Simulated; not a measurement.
# Dielectric response of AlAs (110) films

Wanted: ε of zincblende AlAs (110) by finite fields on slabs, and the band edges against the vacuum where run.

Main program and level: unnamed code; plane-wave DFT, PBE, built-in PAW (set soft_1); PAW set soft_1, in the first sound run; inputs show where later runs differ.

## 1. Set-up

The cell holds 10 atoms: 5 Al and 5 As. Its edges and angles: a = 4.002 Å, b = 5.660 Å, c = 26.004 Å, α = 90.0°, β = 90.0°, γ = 90.0°. It derives from AlAs (zincblende AlAs). Vacuum lies along c.

## 2. Relaxation, 10 atoms, units 5

The structure is relaxed first, because levels and dipoles at a surface follow the positions of the outer atoms.

Input file input.yaml:

```yaml
crystal:
  lattice:
    - [4.00222438, 0.0, 0.0]
    - [0.0, 5.66, 0.0]
    - [0.0, 0.0, 26.004448763]
  atoms:
    - { symbol: Al, position: [0.5, 0.5, 0.3460946272] }
    - { symbol: As, position: [0.0, 0.75, 0.3460946272] }
    - { symbol: Al, position: [0.0, 0.0, 0.4230473136] }
    - { symbol: As, position: [0.5, 0.25, 0.4230473136] }
    - { symbol: Al, position: [0.5, 0.5, 0.5] }
    - { symbol: As, position: [0.0, 0.75, 0.5] }
    - { symbol: Al, position: [0.0, 0.0, 0.5769526864] }
    - { symbol: As, position: [0.5, 0.25, 0.5769526864] }
    - { symbol: Al, position: [0.5, 0.5, 0.6539053728] }
    - { symbol: As, position: [0.0, 0.75, 0.6539053728] }
kpoints:
  mp_grid: { grid: [8, 6, 1] }
hamiltonian:
  xc: pbe
  pseudopotentials: { kind: paw, paw: { folder: soft_1 } }
scf:
  occupations: { method: fixed }
  convergence: { dr2_threshold: 1.0e-09 }
efield:
  axis: 3
  dipole_correction: true
  ramp_position: 0.97
  ramp_width: 0.06
relax:
  f_tol: 0.003
  max_steps: 100
output:
  write_potential: true
  write_density: true
  volumetric_format: npy
```

Command:

```
dft run input.yaml --threads 4 --pin off --max-ram 8192MiB --backend cpu --events-out ev --progress --plain --runs-dir out
```

Numbers of over 12 decimals in the logs are rounded to 6 here.

The log of the run:

```text
Engine: dft, x86_64-unknown-linux-gnu
Pseudopotentials: kind: paw
Pseudopotential: Al, paw, valence charge 3, recommended cutoff 420 eV (normal), soft_1/Al.paw
Pseudopotential: As, paw, valence charge 15, recommended cutoff 420 eV (normal), soft_1/As.paw
Functional definition: PBE
  parameter kappa = 0.804
  parameter beta = 0.066725
  exchange = pbe_x(kappa = kappa, mu = beta*pi^2/3)
  correlation = pbe_c(beta = beta)
Crystal: 10 atoms, lattice volume = 589.068 Å³
Basis set: ecut = 420 eV, 11581 PW (Γ), exchange–correlation on 54×80×360 points (8 copies of the dense FFT grid, shifted against one another)
Bands: 55, of which v1, the nominal top of the filled ones, is band 45 counted from 1 (44 counted from 0)
Symmetry: 2 space group operations
k-points: 20 of 48 (time reversal used)
Non-local potential: Al, projectors of the file, l = 0: 2, l = 1: 2, l = 2: 1
Non-local potential: As, projectors of the file, l = 0: 2, l = 1: 2, l = 2: 3, l = 3: 1
PAW form: soft (Blöchl's): semilocal exchange-correlation on the pseudo side does not see the compensation charge
PAW one-centre angular grid: Al, 110 points (default); XC on 64 Gauss nodes
PAW one-centre angular grid: As, 590 points (default); XC on 64 Gauss nodes
Initial density: superposition of atomic densities (neutral atoms: chi_scale 0, normalization atom)
Initial wavefunctions: pseudopotential atomic-orbital guess
Functional: x = pbe(κ = 0.804, μ = 0.219515), c = pbe(β = 0.066725)
SCF iter   1: F=—  HF=-26971.855315 eV  |F-HF|=—  |Δ(HF+E_count)|=         —  Δρ=2.59e-2  dr2=8.49e0  ethr=3.10e-3  p=0.000 e·Å  D=6.02e-14 V/Å  ΔV_dip=-0.00 eV  dr2_dipole=1.07e-9  V_vac-E_F(+/−)=6.80/6.80 eV  ⟨swp⟩=5.7  Hψ=3640  notcnv=0  defer=156
efield: sawtooth ramp at fractional position 0.9700 (set: `efield.ramp_position`, or a place that a band, a saddle search or an elastic batch's reference lends), width 0.0600; the density the first Hamiltonian is built on has a dipole p = 0.000 e·Å; the dipole correction subtracts the counter field D = 6.02e-14 V/Å, which shifts the + side's vacuum level by -0.00 eV against the − side's; the planar-averaged density in the ramp window peaks in size at 9.0e-8 e/Å³
preconditioner: auto → Resta (q_TF=auto, 1.995 Å⁻¹)  ε∞=2.4  [insulator: Δε(μ)=1.363 eV  Ē_g=8.236 eV  n_scr=84 (ndim 8)  ℏωp=9.7 eV  f_vac=0.545  ε∞_Penn≈2.4  vacuum switching on, ρ_ref=4.9e-3 e/Å³]
SCF iter   2: F=—  HF=-26969.838029 eV  |F-HF|=—  |Δ(HF+E_count)|=    2.02e0  Δρ=1.19e-2  dr2=1.17e0  ethr=3.10e-3  p=-0.000 e·Å  D=-5.76e-6 V/Å  ΔV_dip=0.00 eV  dr2_dipole=4.56e-9  V_vac-E_F(+/−)=5.15/5.15 eV  ⟨swp⟩=3.5  Hψ=1743  notcnv=0  defer=159  κ⁻¹=1.0e0(r=1)
density mixer auto → broyden: gapped, with many states about μ (density of states about μ 0.44 of a free-electron gas's, 84 screened modes)
SCF iter   3: F=—  HF=-26969.611920 eV  |F-HF|=—  |Δ(HF+E_count)|=   2.26e-1  Δρ=5.65e-3  dr2=2.66e-1  ethr=1.30e-3  p=0.000 e·Å  D=7.44e-6 V/Å  ΔV_dip=-0.00 eV  dr2_dipole=1.06e-8  V_vac-E_F(+/−)=4.97/4.97 eV  ⟨swp⟩=2.9  Hψ=1318  notcnv=0  defer=160  κ⁻¹=1.4e-1(r=2)
SCF iter   4: F=—  HF=-26969.586233 eV  |F-HF|=—  |Δ(HF+E_count)|=   2.57e-2  Δρ=2.24e-3  dr2=3.38e-2  ethr=2.95e-4  p=-0.000 e·Å  D=-9.52e-6 V/Å  ΔV_dip=0.00 eV  dr2_dipole=2.66e-8  V_vac-E_F(+/−)=4.70/4.70 eV  ⟨swp⟩=3.0  Hψ=1388  notcnv=0  defer=160  κ⁻¹=1.3e-2(r=3)
SCF iter   5: F=—  HF=-26969.590201 eV  |F-HF|=—  |Δ(HF+E_count)|=   3.97e-3  Δρ=6.18e-4  dr2=2.40e-3  ethr=3.75e-5  p=0.000 e·Å  D=2.30e-5 V/Å  ΔV_dip=-0.00 eV  dr2_dipole=1.40e-7  V_vac-E_F(+/−)=4.68/4.68 eV  ⟨swp⟩=2.7  Hψ=1348  notcnv=0  defer=160  κ⁻¹=6.2e-4(r=4)
SCF iter   6: F=—  HF=-26969.591861 eV  |F-HF|=—  |Δ(HF+E_count)|=   1.66e-3  Δρ=1.87e-4  dr2=2.25e-4  ethr=2.66e-6  p=-0.000 e·Å  D=-6.85e-5 V/Å  ΔV_dip=0.00 eV  dr2_dipole=1.31e-6  V_vac-E_F(+/−)=4.67/4.66 eV  ⟨swp⟩=2.0  Hψ=1480  notcnv=0  defer=160  κ⁻¹=4.6e-5(r=5)
SCF iter   7: F=—  HF=-26969.592078 eV  |F-HF|=—  |Δ(HF+E_count)|=   2.17e-4  Δρ=8.24e-5  dr2=5.69e-5  ethr=2.50e-7  p=0.001 e·Å  D=1.95e-4 V/Å  ΔV_dip=-0.01 eV  dr2_dipole=1.06e-5  V_vac-E_F(+/−)=4.66/4.66 eV  ⟨swp⟩=2.0  Hψ=1358  notcnv=0  defer=160  κ⁻¹=1.7e-5(r=6)
SCF iter   8: F=—  HF=-26969.592125 eV  |F-HF|=—  |Δ(HF+E_count)|=   4.66e-5  Δρ=4.34e-5  dr2=4.47e-5  ethr=6.32e-8  p=-0.001 e·Å  D=-2.60e-4 V/Å  ΔV_dip=0.01 eV  dr2_dipole=1.89e-5  V_vac-E_F(+/−)=4.66/4.65 eV  ⟨swp⟩=2.0  Hψ=1319  notcnv=0  defer=134  κ⁻¹=6.8e-6(r=7)
SCF iter   9: F=—  HF=-26969.592138 eV  |F-HF|=—  |Δ(HF+E_count)|=   1.34e-5  Δρ=1.38e-5  dr2=1.35e-6  ethr=4.97e-8  p=0.000 e·Å  D=8.16e-6 V/Å  ΔV_dip=-0.00 eV  dr2_dipole=1.55e-8  V_vac-E_F(+/−)=4.65/4.65 eV  ⟨swp⟩=2.0  Hψ=1318  notcnv=0  defer=113  κ⁻¹=2.9e-7(r=8)
SCF iter  10: F=—  HF=-26969.592154 eV  |F-HF|=—  |Δ(HF+E_count)|=   1.57e-5  Δρ=4.69e-6  dr2=1.06e-7  ethr=1.50e-9  p=0.000 e·Å  D=9.76e-7 V/Å  ΔV_dip=-0.00 eV  dr2_dipole=2.22e-10  V_vac-E_F(+/−)=4.65/4.65 eV  ⟨swp⟩=2.0  Hψ=1500  notcnv=0  defer=89  κ⁻¹=1.7e-7(r=8)
SCF iter  11: F=—  HF=-26969.592154 eV  |F-HF|=—  |Δ(HF+E_count)|=   1.35e-7  Δρ=1.29e-6  dr2=8.07e-9  ethr=1.18e-10  p=-0.000 e·Å  D=-6.24e-7 V/Å  ΔV_dip=0.00 eV  dr2_dipole=7.88e-11  V_vac-E_F(+/−)=4.65/4.65 eV  ⟨swp⟩=2.0  Hψ=1437  notcnv=0  defer=89  κ⁻¹=1.0e-7(r=8)
SCF iter  12: F=—  HF=-26969.592154 eV  |F-HF|=—  |Δ(HF+E_count)|=   1.01e-8  Δρ=5.10e-7  dr2=1.55e-9  ethr=8.97e-12  p=0.000 e·Å  D=4.76e-8 V/Å  ΔV_dip=-0.00 eV  dr2_dipole=5.51e-13  V_vac-E_F(+/−)=4.65/4.65 eV  ⟨swp⟩=2.0  Hψ=1360  notcnv=0  defer=89  κ⁻¹=7.3e-8(r=8)
SCF iter  13: F=-26969.592154 eV  HF=-26969.592154 eV  |F-HF|=1.38e-10  |Δ(HF+E_count)|=   2.40e-9  Δρ=1.40e-7  dr2=1.43e-10  ethr=1.11e-12  p=-0.000 e·Å  D=-1.79e-8 V/Å  ΔV_dip=0.00 eV  dr2_dipole=4.65e-14  V_vac-E_F(+/−)=4.65/4.65 eV  ⟨swp⟩=8.1  Hψ=5716  notcnv=0
SCF 1 converged in 13 iterations: F = -26969.592154 eV  dr2 = 1.43e-10
  greatest PAW one-centre occupation: 0.999 electrons in one spin orbital (limit 2), on the As atom at site 1 (counted from 0), in its partial waves of l = 2
relax step   1: F+E_penalty+E_count = -26969.59215405 eV  Δ(F+E_penalty+E_count) = +0.000e0 eV  max|allowed force component| = 1.424e0 eV/Å  Δτ_max = 0.0000 Å  (13 SCF iters, accepted)
Initial density: handed on by an earlier stage of this run
Initial wavefunctions: those handed on with the density
iter 1 solved again at ethr=1.32e-4 eV; its pass at ethr=3.10e-3 eV (dr2=1.19e-1 eV) is discarded
[...]
SCF iter  11: F=-26971.011152 eV  HF=-26971.011152 eV  |F-HF|=4.66e-10  |Δ(HF+E_count)|=   3.54e-9  Δρ=2.80e-7  dr2=3.35e-10  ethr=1.11e-12  p=-0.000 e·Å  D=-8.06e-8 V/Å  ΔV_dip=0.00 eV  dr2_dipole=6.04e-13  V_vac-E_F(+/−)=5.24/5.24 eV  ⟨swp⟩=8.6  Hψ=6075  notcnv=0
SCF 3 converged in 11 iterations: F = -26971.011152 eV  dr2 = 3.35e-10
relax step   3: F+E_penalty+E_count = -26971.01115168 eV  Δ(F+E_penalty+E_count) = -4.241e-1 eV  max|allowed force component| = 2.908e-1 eV/Å  Δτ_max = 0.1988 Å  (11 SCF iters, accepted)
[...]
relax step   4: F+E_penalty+E_count = -26971.06881476 eV  Δ(F+E_penalty+E_count) = -5.766e-2 eV  max|allowed force component| = 7.325e-2 eV/Å  Δτ_max = 0.1200 Å  (10 SCF iters, accepted)
[...]
relax step   5: F+E_penalty+E_count = -26971.07039051 eV  Δ(F+E_penalty+E_count) = -1.576e-3 eV  max|allowed force component| = 3.601e-2 eV/Å  Δτ_max = 0.0142 Å  (9 SCF iters, accepted)
[...]
relax step   6: F+E_penalty+E_count = -26971.07069083 eV  Δ(F+E_penalty+E_count) = -3.003e-4 eV  max|allowed force component| = 1.276e-2 eV/Å  Δτ_max = 0.0056 Å  (8 SCF iters, accepted)
SCF iter   1: F=—  HF=-26971.070690 eV  |F-HF|=—  |Δ(HF+E_count)|=         —  Δρ=2.81e-5  dr2=6.98e-6  ethr=4.88e-8  p=0.000 e·Å  D=3.26e-7 V/Å  ΔV_dip=-0.00 eV  dr2_dipole=2.31e-11  V_vac-E_F(+/−)=5.22/5.22 eV  ⟨swp⟩=2.0  Hψ=1860  notcnv=0  defer=160
efield: sawtooth ramp at fractional position 0.9700 (set: `efield.ramp_position`, or a place that a band, a saddle search or an elastic batch's reference lends), width 0.0600; the density the first Hamiltonian is built on has a dipole p = 0.000 e·Å; the dipole correction subtracts the counter field D = 3.26e-7 V/Å, which shifts the + side's vacuum level by -0.00 eV against the − side's; the planar-averaged density in the ramp window peaks in size at 1.2e-7 e/Å³
SCF iter   2: F=—  HF=-26971.070704 eV  |F-HF|=—  |Δ(HF+E_count)|=   1.36e-5  Δρ=1.34e-5  dr2=9.67e-7  ethr=7.75e-9  p=-0.000 e·Å  D=-4.44e-7 V/Å  ΔV_dip=0.00 eV  dr2_dipole=2.64e-11  V_vac-E_F(+/−)=5.22/5.22 eV  ⟨swp⟩=2.0  Hψ=1441  notcnv=0  defer=67  κ⁻¹=1.0e0(r=1)
density mixer auto → broyden: gapped, where msr1 would fit the directions that read negative (density of states about μ 0.15 of a free-electron gas's, 84 screened modes)
SCF iter   3: F=—  HF=-26971.070704 eV  |F-HF|=—  |Δ(HF+E_count)|=   6.62e-8  Δρ=4.96e-6  dr2=1.22e-7  ethr=1.07e-9  p=0.000 e·Å  D=6.62e-7 V/Å  ΔV_dip=-0.00 eV  dr2_dipole=8.24e-11  V_vac-E_F(+/−)=5.22/5.22 eV  ⟨swp⟩=2.0  Hψ=1353  notcnv=0  defer=67  κ⁻¹=8.5e-2(r=2)
SCF iter   4: F=—  HF=-26971.070704 eV  |F-HF|=—  |Δ(HF+E_count)|=   1.20e-8  Δρ=2.11e-6  dr2=2.58e-8  ethr=1.36e-10  p=-0.000 e·Å  D=-9.27e-7 V/Å  ΔV_dip=0.00 eV  dr2_dipole=1.30e-10  V_vac-E_F(+/−)=5.23/5.23 eV  ⟨swp⟩=2.0  Hψ=1308  notcnv=0  defer=67  κ⁻¹=1.8e-2(r=3)
SCF iter   5: F=—  HF=-26971.070704 eV  |F-HF|=—  |Δ(HF+E_count)|=   4.69e-9  Δρ=6.74e-7  dr2=2.37e-9  ethr=2.87e-11  p=0.000 e·Å  D=7.35e-7 V/Å  ΔV_dip=-0.00 eV  dr2_dipole=9.83e-11  V_vac-E_F(+/−)=5.22/5.22 eV  ⟨swp⟩=2.0  Hψ=1354  notcnv=0  defer=67  κ⁻¹=1.0e-3(r=4)
SCF iter   6: F=-26971.070704 eV  HF=-26971.070704 eV  |F-HF|=4.73e-10  |Δ(HF+E_count)|=  8.59e-10  Δρ=2.31e-7  dr2=6.37e-10  ethr=1.11e-12  p=-0.000 e·Å  D=-1.22e-6 V/Å  ΔV_dip=0.00 eV  dr2_dipole=2.23e-10  V_vac-E_F(+/−)=5.23/5.22 eV  ⟨swp⟩=7.8  Hψ=5657  notcnv=0
SCF 7 converged in 6 iterations: F = -26971.070704 eV  dr2 = 6.37e-10
relax step   7: F+E_penalty+E_count = -26971.07070352 eV  Δ(F+E_penalty+E_count) = -1.269e-5 eV  max|allowed force component| = 1.558e-3 eV/Å  Δτ_max = 0.0015 Å  (6 SCF iters, accepted)
NSCF: frozen V_eff on 20 k-points
the band table was solved once a step of the walk had ended and its energy, with any forces and stress, was formed, with the checks that follow a solve (6172 applications of the Hamiltonian). They found nothing against the state; the energy, forces and stress were not computed again (output.eigenvalues in the input reference)
WARN: The output density's exchange-correlation potential varies sharply where the density is thin. Do not read a vacuum level from v_tot or v_xc, or from such a field of the output density. On a cell that repeats whose density bears no net charge and no dipole along the vacuum's axis use v_es (v_loc + v_h of the components); under efield.dipole_correction with no amplitude use v_es + v_field, which holds any externa [...]
SCF converged after 6 iterations
Stability not checked: this state was not tested for a lower state beside it, because the mixer in use, unlike msr1, does not test its closes by its own steps (another_mixer; see scf.mixing.algorithm and scf.lower_state_search)
Free energy (F): -26971.070704 eV
Harris-Foulkes:  -26971.070704 eV  (|F-HF|=4.73e-10)
Internal energy: -26971.070704 eV  (E = F + TS)
E sigma→0 (E₀):  -26971.070704 eV
Fermi energy:    -0.830036 eV
Dipole field:    D = 0.000010 V/Å  (p = 0.000034 e·Å, saw-weighted, corrected)
Work function:   Φ+ = 5.2249 eV   Φ− = 5.2251 eV
Levels:          The Fermi level and band energies are counted from a zero that moves with the ramp; work functions are not
--- Per-component energies (eV) ---
  E_band       = -1969.266381
  E_kinetic    = 595.694799
  E_local      = -63347.364865  (includes V_loc(G=0)·N_el)
  E_nonlocal   = -1915.941960
  E_hartree    = 31893.594965
  E_xc         = -537.128818
  E_vxc        = -509.880281  (∫ρ·V_xc dr)
  E_paw        = -12414.192626  (= ΣΔE_a)
  E_vpaw       = -578.964695  (= ΣTr[D̂ρ^β])
  E_aug_tail   = -0.000036  (compensation charges beyond the density's cutoff)
  E_efield     = 0.000000  (sawtooth field / dipole correction)
  E_vefield    = 0.000000  (∫n·V_field dr)
  E_ewald      = 18754.267837
  E_smearing   = -0.000000  (= −TS)
  E_closure    = -0.000000  (closes the sum)
  Σ components = -26971.070704   (vs F -26971.070704, Δ=0.00e0)
--- Forces (eV/Å), atoms counted from 1 ---
  atom   1  Al     0.00000000    -0.00026551    -0.00004722
  atom   2  As     0.00000000     0.00003134     0.00050890
  atom   3  Al     0.00000000     0.00033301    -0.00058957
  atom   4  As     0.00000000     0.00046465    -0.00003579
  atom   5  Al     0.00000000    -0.00155853     0.00000791
  atom   6  As     0.00000000     0.00041589    -0.00001271
  atom   7  Al     0.00000000     0.00033602     0.00060361
  atom   8  As     0.00000000     0.00046250     0.00001873
  atom   9  Al     0.00000000    -0.00025904     0.00005200
  atom  10  As     0.00000000     0.00003414    -0.00051547
  max |Σ_I F_I| component: 9.61e-6 eV/Å
--- Band table (eV; the first three rows and the last of 20) ---
  k-point 0: bands = [... 41 lower, -1.3950, -1.2524, -1.1250, -0.8300, 0.7544, 0.9957, 1.3514, 1.7983, ... 6 higher]
  k-point 1: bands = [... 41 lower, -1.4892, -1.2276, -1.2080, -1.0220, 0.8556, 1.4008, 1.4153, 1.8300, ... 6 higher]
  k-point 2: bands = [... 41 lower, -1.4830, -1.4496, -1.4281, -1.2148, 1.0765, 1.4070, 1.6433, 1.7674, ... 6 higher]
  k-point 19: bands = [... 41 lower, -2.3579, -1.9680, -1.3782, -1.3767, 0.7085, 1.5683, 1.9992, 2.4049, ... 6 higher]
--- Relaxed structure (7 steps of the walk, 7 accepted, 0 SCFs on fresh bases) ---
  F+E_penalty+E_count = -26971.07070352 eV   max|allowed force component| = 1.558e-3 eV/Å
  atoms:
    - { symbol: Al, position: [0.5, 0.555760, 0.361716] }
    - { symbol: As, position: [0.0, 0.763743, 0.334053] }
    - { symbol: Al, position: [0.0, -0.028533, 0.418291] }
    - { symbol: As, position: [0.5, 0.226720, 0.421927] }
    - { symbol: Al, position: [0.5, 0.478287, 0.500000] }
    - { symbol: As, position: [0.0, 0.736332, 0.500000] }
    - { symbol: Al, position: [0.0, -0.028533, 0.581709] }
    - { symbol: As, position: [0.5, 0.226720, 0.578073] }
    - { symbol: Al, position: [0.5, 0.555760, 0.638284] }
    - { symbol: As, position: [0.0, 0.763743, 0.665947] }
```

Wall time 58 s (4 threads of AMD EPYC 9R14 (Zen 4), shared host); peak memory 1.4 GiB; 3.5 min of CPU time.

Relaxation path:

```csv
step,energy less that of the first step (eV),largest force component (eV/Å)
1,0.0000,1.4238
2,-0.9949,0.8410
3,-1.4190,0.2908
4,-1.4767,0.0732
5,-1.4782,0.0360
6,-1.4785,0.0128
7,-1.4785,0.0016
```

The run keeps the 2 symmetry operations that it works with, so distortions that break them were not tested.

The atoms that moved most (Å):

```csv
atom,dx,dy,dz,length
Al9,0.000,0.316,-0.406,0.514
Al1,0.000,0.316,0.406,0.514
As2,0.000,0.078,-0.313,0.323
As10,0.000,0.078,0.313,0.323
Al3,0.000,-0.161,-0.124,0.203
Al7,0.000,-0.161,0.124,0.203
As4,0.000,-0.132,-0.029,0.135
As8,0.000,-0.132,0.029,0.135
```

Numbers from this step:

```yaml
gap_on_the_k_mesh: 0.7267 eV
dipole_along_the_normal: 3.42e-5 e·Å
ionisation_energy_upper_face: 5.225 eV
electron_affinity_upper_face: 4.498 eV
```

Running mean over 2.001 Å of the planar mean; the ramp of the sawtooth is left out. The electron's electrostatic potential energy less the highest filled level by z:

```csv
z (Å),electron's electrostatic potential energy less the highest filled level (eV)
4,5.22
5,5.22
6,5.19
7,4.58
8,2.21
9,-0.304
10,-1.52
11,-1.49
12,-0.930
13,-0.925
14,-0.929
15,-1.48
16,-1.52
17,-0.311
18,2.19
19,4.58
20,5.18
21,5.22
22,5.22
```

The relaxation took 7 steps and lowered the energy by 1.5 eV; the largest force on the free atoms ends at 0.0016 eV/Å.

The gap is 0.73 eV, with the valence edge 5.22 eV and the conduction edge 4.50 eV under the upper vacuum level.

## 3. Single point on the relaxed film, 10 atoms, units 5

The film was relaxed beforehand; a single point on the relaxed positions gives its levels and potential.

input.yaml, the sections that differ from step 2:

```yaml
crystal:
  lattice:
    - [4.00222438, 0.0, 0.0]
    - [0.0, 5.66, 0.0]
    - [0.0, 0.0, 26.004448763]
  atoms:
    - { symbol: Al, position: [0.5, 0.555760477, 0.3617163676] }
    - { symbol: As, position: [0.0, 0.7637430396, 0.3340533323] }
    - { symbol: Al, position: [0.0, -0.0285333576, 0.4182914552] }
    - { symbol: As, position: [0.5, 0.2267202554, 0.4219274779] }
    - { symbol: Al, position: [0.5, 0.4782874304, 0.4999999958] }
    - { symbol: As, position: [0.0, 0.7363317748, 0.5000000069] }
    - { symbol: Al, position: [0.0, -0.0285333563, 0.5817085423] }
    - { symbol: As, position: [0.5, 0.2267202588, 0.5780725249] }
    - { symbol: Al, position: [0.5, 0.5557604605, 0.638283629] }
    - { symbol: As, position: [0.0, 0.7637430173, 0.6659466682] }
output:
  eigenvalues: true
  write_potential: true
  write_density: true
  volumetric_format: npy
# kpoints, hamiltonian, scf, efield: as in step 2
# relax: removed
```

The log of the run:

```text
[...]
Crystal: 10 atoms, lattice volume = 589.068 Å³
Basis set: ecut = 420 eV, 11581 PW (Γ)
Bands: 55, of which v1, the nominal top of the filled ones, is band 45 counted from 1 (44 counted from 0)
Symmetry: 2 space group operations
k-points: 20 of 48 (time reversal used)
[...]
SCF iter   1: F=—  HF=-26972.608415 eV  |F-HF|=—  |Δ(HF+E_count)|=         —  Δρ=2.41e-2  dr2=5.65e0  ethr=3.10e-3  p=0.000 e·Å  D=8.40e-14 V/Å  ΔV_dip=-0.00 eV  dr2_dipole=3.84e-8  V_vac-E_F(+/−)=7.05/7.05 eV  ⟨swp⟩=5.2  Hψ=3719  notcnv=0  defer=151
[...]
SCF iter   3: F=—  HF=-26971.066039 eV  |F-HF|=—  |Δ(HF+E_count)|=   2.26e-1  Δρ=3.83e-3  dr2=8.76e-2  ethr=1.13e-3  p=0.000 e·Å  D=7.60e-5 V/Å  ΔV_dip=-0.00 eV  dr2_dipole=9.34e-7  V_vac-E_F(+/−)=5.41/5.41 eV  ⟨swp⟩=2.4  Hψ=1331  notcnv=0  defer=159
density mixer auto → msr1: gapped (density of states about μ 0.13 of a free-electron gas's, 84 screened modes)
SCF iter   4: F=—  HF=-26971.067468 eV  |F-HF|=—  |Δ(HF+E_count)|=   1.43e-3  Δρ=1.21e-3  dr2=1.04e-2  ethr=9.74e-5  p=-0.000 e·Å  D=-1.34e-4 V/Å  ΔV_dip=0.00 eV  dr2_dipole=2.96e-6  V_vac-E_F(+/−)=5.30/5.30 eV  ⟨swp⟩=2.1  Hψ=1371  notcnv=0  defer=160
[...]
SCF iter  12: F=-26971.070857 eV  HF=-26971.070857 eV  |F-HF|=9.71e-10  |Δ(HF+E_count)|=   4.76e-9  Δρ=3.20e-7  dr2=6.71e-10  ethr=1.11e-12  p=-0.000 e·Å  D=-1.99e-7 V/Å  ΔV_dip=0.00 eV  dr2_dipole=1.64e-12  V_vac-E_F(+/−)=5.22/5.22 eV  ⟨swp⟩=16.1  Hψ=4920  notcnv=0
SCF 1 converged in 12 iterations: F = -26971.070857 eV  dr2 = 6.71e-10
[...]
SCF converged after 12 iterations
Free energy (F): -26971.070857 eV
[...]
Internal energy: -26971.070857 eV  (E = F + TS)
E sigma→0 (E₀):  -26971.070857 eV
Fermi energy:    -0.830019 eV
Dipole field:    D = 0.000001 V/Å  (p = 0.000003 e·Å, saw-weighted, corrected)
Work function:   Φ+ = 5.2250 eV   Φ− = 5.2250 eV
[...]
--- Band table (eV; the first three rows and the last of 20) ---
  k-point 0: bands = [... 41 lower, -1.3950, -1.2524, -1.1249, -0.8300, 0.7544, 0.9957, 1.3514, 1.7983, ... 6 higher]
  k-point 1: bands = [... 41 lower, -1.4892, -1.2276, -1.2079, -1.0220, 0.8556, 1.4009, 1.4153, 1.8300, ... 6 higher]
  k-point 2: bands = [... 41 lower, -1.4830, -1.4496, -1.4280, -1.2148, 1.0765, 1.4070, 1.6433, 1.7674, ... 6 higher]
  k-point 19: bands = [... 41 lower, -2.3579, -1.9680, -1.3782, -1.3767, 0.7085, 1.5683, 1.9992, 2.4049, ... 6 higher]
```

Wall time 12 s (4 threads); peak memory 1.5 GiB.

This step gave:

| Quantity | Value |
| --- | --- |
| gap on the k-mesh | 0.7266 eV |
| dipole along the normal | 2.62e-6 e·Å |

Running mean over 2.001 Å of the planar mean; the ramp of the sawtooth is left out. The electron's electrostatic potential energy less the highest filled level by z:

```csv
z (Å),electron's electrostatic potential energy less the highest filled level (eV)
4,5.22
5,5.22
6,5.19
7,4.58
8,2.21
9,-0.304
10,-1.52
11,-1.49
12,-0.930
13,-0.925
14,-0.929
15,-1.49
16,-1.52
17,-0.311
18,2.19
19,4.58
20,5.18
21,5.22
22,5.22
```

The gap is 0.73 eV, with the valence edge 5.22 eV and the conduction edge 4.50 eV under the upper vacuum level.

(Continued in part 2 of 5.)

[Logs are printed without paths, hosts, clocks, repeated set-up lines and the standing remarks that a program may print on its own settings, such as how far it seeks lower states.]

[Hosts, paths, dates, database ids (printed as entryN), source tags and the programs' standing remarks are cut or masked in the printed files.]

[Maps of the electrostatic potential energy from the program leave out the sawtooth potential of an applied field or a dipole correction, so their vacuum need not be flat; planar profiles and work functions include it.]
